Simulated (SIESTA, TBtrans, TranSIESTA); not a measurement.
# 1,3-propanediamine between two Cu chains: electron transport, part 2 of 5

Wanted: T(E) and the current-voltage curve of 1,3-propanediamine between two Cu chains. The current runs along the third cell vector; the first and last atoms are layers of the leads.

SIESTA 5.4.2, TranSIESTA 5.4.2 and TBtrans 5.4.2; PBEsol, numerical atomic orbitals (SZP), PseudoDojo norm-conserving files converted to PSML; Green functions with half-infinite leads (the session's first sound run).

So far. Step 2 (One principal layer of the lead): SIESTA lists orbital radii in bohr. The longest on the lead's atoms, 6.25 bohr, is 3.31 Å, so two such orbitals overlap up to 6.62 Å; the nearest atoms of layers two apart are 11.50 Å apart. The projectors of the pseudopotentials let the Hamiltonian reach a little farther than the overlap.

In doubt: a PseudoDojo file used here is known to give poor structures and forces, which bears on pressures, cells, forces and phonons.

**3. Self-consistent junction, 0 V**

This step: PBEsol, numerical atomic orbitals (SZP), PseudoDojo norm-conserving files converted to PSML; open system by non-equilibrium Green functions (TranSIESTA 5.4.2).

Now the junction itself. A periodic cycle gives a start, then the density is found from Green functions with open boundaries, summed on a complex contour that starts below the deepest valence shell.

Contents of DEV.fdf:

```
SystemLabel DEV
NumberOfAtoms 27
NumberOfSpecies 4
%block ChemicalSpeciesLabel
  1 29 Cu
  2 1 H
  3 7 N
  4 6 C
%endblock ChemicalSpeciesLabel
LatticeConstant 1.0 Ang
%block LatticeVectors
  9.435306 0.000000 0.000000
  0.000000 9.000000 0.000000
  0.000000 0.000000 33.863172
%endblock LatticeVectors
AtomicCoordinatesFormat Ang
%block AtomicCoordinatesAndAtomicSpecies
  4.717653 4.500000 1.150000 1
  4.717653 4.500000 3.450000 1
  4.717653 4.500000 5.750000 1
  4.717653 4.500000 8.050000 1
  4.717653 4.500000 10.350000 1
  4.717653 4.500000 12.650000 1
  3.338071 3.685817 14.463785 2
  3.338067 5.314173 14.463787 2
  3.951644 4.499997 14.464974 3
  5.419219 3.617738 15.660391 2
  5.419215 5.382258 15.660393 2
  4.770064 4.499997 15.673171 4
  3.250003 3.616951 16.931585 2
  3.250000 5.383034 16.931586 2
  3.902105 4.499994 16.931586 4
  4.770065 4.499995 18.190001 4
  5.419217 5.382256 18.202779 2
  5.419218 3.617736 18.202782 2
  3.951644 4.499997 19.398199 3
  3.338069 5.314175 19.399384 2
  3.338069 3.685819 19.399387 2
  4.717653 4.500000 21.213172 1
  4.717653 4.500000 23.513172 1
  4.717653 4.500000 25.813172 1
  4.717653 4.500000 28.113172 1
  4.717653 4.500000 30.413172 1
  4.717653 4.500000 32.713172 1
%endblock AtomicCoordinatesAndAtomicSpecies
XC.Functional GGA
XC.Authors PBEsol
PAO.BasisSize SZP
PAO.EnergyShift 0.01 Ry
PAO.SplitNorm 0.15
Mesh.Cutoff 300 Ry
ElectronicTemperature 300 K
Spin non-polarized
MaxSCFIterations 200
SCF.MustConverge true
SCF.DM.Tolerance 0.002
SCF.H.Tolerance 0.03 eV
TS.SCF.DM.Tolerance 0.0001
TS.SCF.H.Tolerance 2.205e-04 Ry
SCF.Mixer.Method Pulay
SCF.Mixer.Weight 0.1
SCF.Mixer.History 10
WriteMullikenPop 1
%block kgrid.MonkhorstPack
  1 0 0 0.0
  0 1 0 0.0
  0 0 5 0.0
%endblock kgrid.MonkhorstPack
%block TS.Elecs
  Left
  Right
%endblock TS.Elecs
%block TS.Elec.Left
  HS ELEC.TSHS
  DM-init bulk
  chemical-potential Left
  semi-inf-direction -A3
  electrode-position 1
  bulk true
  Eta 0.0001 eV
  Out-of-core true
  tbt.Out-of-core false
%endblock TS.Elec.Left
%block TS.Elec.Right
  HS ELEC.TSHS
  DM-init bulk
  chemical-potential Right
  semi-inf-direction +A3
  electrode-position end -1
  bulk true
  Eta 0.0001 eV
  Out-of-core true
  tbt.Out-of-core false
%endblock TS.Elec.Right
%block TS.ChemPots
  Left
  Right
%endblock TS.ChemPots
%block TS.ChemPot.Left
  mu V/2
  contour.eq
    begin
      C-Left
      T-Left
    end
%endblock TS.ChemPot.Left
%block TS.Contour.C-Left
  part circle
  from -130.0 eV + V/2 to -10 kT + V/2
  points 40
  method g-legendre
%endblock TS.Contour.C-Left
%block TS.Contour.T-Left
  part tail
  from prev to inf
  points 10
  method g-fermi
%endblock TS.Contour.T-Left
%block TS.ChemPot.Right
  mu -V/2
  contour.eq
    begin
      C-Right
      T-Right
    end
%endblock TS.ChemPot.Right
%block TS.Contour.C-Right
  part circle
  from -130.0 eV - V/2 to -10 kT - V/2
  points 40
  method g-legendre
%endblock TS.Contour.C-Right
%block TS.Contour.T-Right
  part tail
  from prev to inf
  points 10
  method g-fermi
%endblock TS.Contour.T-Right
TS.Elecs.Neglect.Principal true
TS.Contours.Eq.Pole 2.5 eV
%block TS.Contours.nEq
  neq
%endblock TS.Contours.nEq
%block TS.Contour.nEq.neq
  part line
  from -|V|/2 - 5 kT to |V|/2 + 5 kT
  delta 0.02 eV
  method mid-rule
%endblock TS.Contour.nEq.neq
SaveElectrostaticPotential true
DM.UseSaveDM true
SolutionMethod transiesta
TS.Voltage 0 eV
TS.SCF.dQ.Converge false
TS.Contours.nEq.Eta 0.005 eV
```

Started as:

```sh
$ OMP_NUM_THREADS=1 mpirun -n 2 siesta DEV.fdf > main.scf0.out
```

The log of the run:

```text
[set-up: chosen lines alone; mixer, timer, moment and ruler lines and repeats of a warning are left out throughout]
                           *  WELCOME TO SIESTA  *
reinit: Reading from file DEV.fdf
reinit: System Label: DEV
Semicore shell(s) with  8 electrons included in the valence for Cu
# WARNING: This information might be incomplete!
siesta: System type = chain
initatomlists: Number of atoms, orbitals, and projectors:     27   241   306
redata: Spin configuration                          = none
redata: Mesh Cutoff                                 =   300.0000 Ry
redata: Max. number of SCF Iter                     =      200
Total number of electrons:   260.000000
siesta: k-grid: Number of k-points = 3
ts: Voltage                                         =    0.0000 Volts
ts: Electronic temperature                          =  300.000000 K
ts: Solution method                                 =    BTD
ts:           >> Electrodes <<
ts: >> Left
ts:   Semi-infinite direction for electrode         = negative wrt. E3
ts:   Chemical shift                                =    0.000000 eV
ts:   Electronic temperature                        =  300.000000 K
ts:   Bulk H, S in electrode region                 =    T
ts: >> Right
ts:   Semi-infinite direction for electrode         = positive wrt. E3
ts:   Chemical shift                                =    0.000000 eV
ts:   Electronic temperature                        =  300.000000 K
ts:   Bulk H, S in electrode region                 =    T
ts:            >> Residual contour <<
ts:    Number of poles                              =   16
ts:          >> Equilibrium contour <<
 Left principal cell is perfect!
 Right principal cell is perfect!
Attempting to read DM, EDM from TSDE file... Failed...
Attempting to read DM from file... Failed...
transiesta: Initialization run using siesta
InitMesh: MESH = 100 x 96 x 360 = 3456000
InitMesh: Mesh cutoff (required, used) =   300.000   310.449 Ry
[...]
iscf     Eharris(eV)        E_KS(eV)     FreeEng(eV)     dDmax    Ef(eV) dHmax(eV)
   scf:    1   -57922.063541   -61325.409906   -61325.720891  1.164908  2.069575151.049829
   scf:    2   -47068.868178   -58341.134589   -58341.217845  1.760437  3.515980454.149582
   scf:    3   -63044.040487   -62990.882284   -62990.989388  1.991947 -2.877678  9.382302
   scf:    4   -62943.986791   -62983.764612   -62983.801396  0.290045 -2.536052 25.547804
   scf:    5   -62980.584568   -62983.543553   -62983.595664  0.181138 -2.691786 25.907057
   scf:    6   -62996.603715   -62997.026128   -62997.146080  0.156246 -2.741302  9.472738
   scf:    7   -62945.976743   -62978.374417   -62978.520444  0.223165 -2.681292 30.754266
   scf:    8   -62982.340574   -62995.411765   -62995.512172  0.226558 -2.687751  9.306876
   scf:    9   -62995.030117   -62995.993339   -62996.093823  0.069465 -2.682989  9.312920
   scf:   10   -62995.055194   -62996.703466   -62996.808232  0.093875 -2.673892  8.389920
   scf:   11   -62996.687616   -62996.695552   -62996.800303  0.000292 -2.674163  8.420554
   scf:   12   -62995.266303   -62996.117053   -62996.219885  0.026221 -2.717625 11.076068
   scf:   13   -62927.911960   -62971.581222   -62971.695912  0.311305 -3.022954 28.470213
   scf:   14   -62996.973822   -62985.393639   -62985.502444  0.084713 -3.078267 20.309150
   scf:   15   -62993.775903   -62998.499043   -62998.612621  0.285226 -3.001584  6.671807
   scf:   16   -62999.289633   -62998.935786   -62999.049860  0.025254 -3.011097  7.072806
   scf:   17   -62996.792204   -62998.265711   -62998.390282  0.100943 -3.001492 10.185742
   scf:   18   -62990.973855   -62998.693477   -62998.721774  0.182731 -3.126921  9.248136
   scf:   19   -63001.337619   -63000.293142   -63000.343103  0.068591 -3.094731  4.966147
   scf:   20   -63001.277299   -63000.918630   -63001.002226  0.041256 -3.033868  3.259303
   scf:   21   -63001.198838   -63001.096216   -63001.185626  0.023536 -3.032686  1.858637
   scf:   22   -63001.055257   -63001.122976   -63001.219838  0.024341 -3.036457  1.513820
   scf:   23   -63001.152207   -63001.143989   -63001.244708  0.006946 -3.027383  1.121406
   scf:   24   -63001.140250   -63001.156344   -63001.250997  0.010429 -3.038143  1.548579
[... further lines left out ...]
ts-q:   107.336    75.638     0.420    75.638     0.419 -0.186E+00
ts-scf:    5   -74770.138775   -74770.200852   -74770.200852  0.010140 -3.050874  0.289155
ts-q:   107.264    75.638     0.422    75.638     0.422 -0.254E+00
ts-scf:    6   -74769.790983   -74770.043675   -74770.043675  0.027355 -3.050874  1.312403
ts-q:   107.338    75.638     0.423    75.638     0.423 -0.178E+00
ts-scf:    7   -74770.527736   -74770.265214   -74770.265214  0.022186 -3.050874  0.150351
ts-q:   107.387    75.638     0.421    75.638     0.422 -0.132E+00
ts-scf:    8   -74770.361617   -74770.300461   -74770.300461  0.013304 -3.050874  0.468889
ts-q:   107.374    75.638     0.421    75.638     0.421 -0.145E+00
ts-scf:    9   -74770.231943   -74770.271516   -74770.271516  0.003727 -3.050874  0.313232
ts-q:   107.325    75.638     0.422    75.638     0.422 -0.194E+00
ts-scf:   10   -74770.035452   -74770.179668   -74770.179668  0.013245 -3.050874  0.374843
ts-q:   107.335    75.638     0.421    75.638     0.421 -0.184E+00
ts-scf:   11   -74770.232106   -74770.201832   -74770.201832  0.003401 -3.050874  0.211882
ts-q:   107.347    75.638     0.421    75.638     0.421 -0.172E+00
ts-scf:   12   -74770.267937   -74770.230034   -74770.230034  0.003679 -3.050874  0.070171
ts-q:   107.353    75.638     0.421    75.638     0.421 -0.167E+00
ts-scf:   13   -74770.253534   -74770.239803   -74770.239803  0.001673 -3.050874  0.023275
ts-q:   107.352    75.638     0.421    75.638     0.421 -0.167E+00
ts-scf:   14   -74770.239411   -74770.239644   -74770.239644  0.000172 -3.050874  0.021356
ts-q:   107.351    75.638     0.421    75.638     0.421 -0.168E+00
ts-scf:   15   -74770.232477   -74770.236700   -74770.236700  0.000451 -3.050874  0.002605
ts-q:   107.351    75.638     0.421    75.638     0.421 -0.168E+00
ts-scf:   16   -74770.237554   -74770.237055   -74770.237055  0.000061 -3.050874  0.000489
SCF Convergence by DM+H criterion
max |DM_out - DM_in|         :     0.0000612991
max |H_out - H_in|      (eV) :     0.0004888126
     Q(TS) - Q(dev)          :    -0.1681943696
SCF cycle converged after 16 iterations
[...]
siesta: E_KS(eV) =           -63002.5747
[...]
Max    2.906696    constrained
[...]
Max    2.906696    constrained
[...]
transiesta: Charge distribution, target =    260.00000
Total charge                  [Q]  :    259.83181
Device                        [D]  :    107.35106
Left                          [E1] :    75.63793
Left                 / device [C1] :     0.42140
Right                         [E2] :    75.63793
Right                / device [C2] :     0.42141
Other                         [O]  :      0.36207
Excess charge                [dQ]  : -1.68194E-01
[...]
siesta: Final energy (eV):
siesta:  Band Struct. =   -8853.414878
siesta:       Kinetic =   29453.956125
siesta:       Hartree =   55550.747118
siesta:         Edftu =       0.000000
siesta:       Eso     =       0.000000
siesta:    Ext. field =       0.000000
siesta:         Exch. =   -7542.730620
siesta:         Corr. =    -443.971434
siesta:     Bulk bias =       0.000000
siesta:   Exch.-corr. =   -7986.702054
siesta:  Ion-electron = -141068.966925
siesta:       Ion-ion =    1048.391049
siesta:       Ekinion =       0.000000
siesta: D3 dispersion =       0.000000
siesta:         Total =  -63002.574686
ts:         E-dN  =       0.000000
ts:     Band Stru =   -3285.798743
ts:       Kinetic =   10377.521125
ts:      Ion-elec = -133760.194293
ts:         Total =  -74770.237055
siesta:         Fermi =      -3.050874
siesta: Atomic forces (eV/Ang):
siesta:      1   -0.000022   -0.000000    0.030400
siesta:      2   -0.000093   -0.000000    0.031364
siesta:      3   -0.013020   -0.000000    0.535355
siesta:      4    0.105779    0.000000   -0.368376
siesta:      5   -0.134961   -0.000001   -0.235675
siesta:      6   -0.339171   -0.000001   -0.680402
siesta:      7   -1.498997   -2.003755   -0.028911
siesta:      8   -1.499030    2.003778   -0.028902
siesta:      9    2.906654   -0.000026   -1.925631
siesta:     10    1.268321   -1.737472   -0.075017
siesta:     11    1.268333    1.737502   -0.075010
siesta:     12   -2.023447   -0.000028    0.831998
siesta:     13   -1.186700   -1.711924    0.000002
siesta:     14   -1.186721    1.711940    0.000008
siesta:     15    2.296064   -0.000020    0.000012
siesta:     16   -2.023509    0.000038   -0.831977
siesta:     17    1.268319    1.737476    0.075016
siesta:     18    1.268342   -1.737507    0.075020
siesta:     19    2.906696    0.000002    1.925585
siesta:     20   -1.499017    2.003760    0.028899
siesta:     21   -1.499017   -2.003761    0.028906
siesta:     22   -0.339172   -0.000002    0.680355
siesta:     23   -0.134961   -0.000001    0.235673
siesta:     24    0.105779    0.000000    0.368386
siesta:     25   -0.013020   -0.000000   -0.535346
siesta:     26   -0.000093   -0.000000   -0.031348
siesta:     27   -0.000022   -0.000000   -0.030386
siesta: ----------------------------------------
siesta:    Tot    0.003316    0.000000    0.000001
[...]
WARNING: BASIS_ENTHALPY and BASIS_HARRIS_ENTHALPY files are deprecated. They will be removed in future releases.
[...]
Mulliken Atomic Populations:
Atom #   charge [q] valence [e]  Species
     1    -0.000000   19.000000  Cu
     2     0.000000   19.000000  Cu
     3    -0.003587   19.003587  Cu
     4    -0.026081   19.026081  Cu
     5    -0.158384   19.158384  Cu
     6     0.231353   18.768647  Cu
     7     0.244666    0.755334  H
     8     0.244666    0.755334  H
     9    -0.538592    5.538592  N
    10     0.185480    0.814520  H
    11     0.185480    0.814520  H
    12    -0.285250    4.285250  C
    13     0.165483    0.834517  H
    14     0.165483    0.834517  H
    15    -0.322264    4.322264  C
    16    -0.285250    4.285250  C
    17     0.185480    0.814520  H
    18     0.185480    0.814520  H
    19    -0.538592    5.538592  N
    20     0.244666    0.755334  H
    21     0.244666    0.755334  H
    22     0.231353   18.768647  Cu
    23    -0.158393   19.158393  Cu
    24    -0.026083   19.026083  Cu
    25    -0.003587   19.003587  Cu
    26    -0.000000   19.000000  Cu
    27     0.000000   19.000000  Cu
--------------------
 Total     0.168194
[...]
dhscf: Vacuum level (max, mean) =    0.031210   -0.669612 eV
[...]
Job completed
Job completed
```

Elapsed: 61 s, on 2 MPI ranks of Arm Neoverse V2, shared host; peak memory 0.84 GiB.

Numbers from this step:

```
orbitals                         : 241
excess charge of the open region : -0.168 e
```

The open region is not held to a fixed charge; it ends 0.17 electron under neutrality, which is much: levels can be shifted. The largest force on an atom between the electrode layers and over 3 Å from them is 3.5 eV/Å, so this geometry lies far from its minimum at this level.

(Part 2 of 5 ends here.)

[Logs are printed without paths, hosts, clocks, repeated set-up lines and the standing remarks that a program may print on its own settings, such as how far it seeks lower states.]

[Hosts, paths, dates, database ids (printed as entryN), source tags and the programs' standing remarks are cut or masked in the printed files.]

[The hand estimate by Mott's formula is printed only where it lies within 25 % of the full integral.]
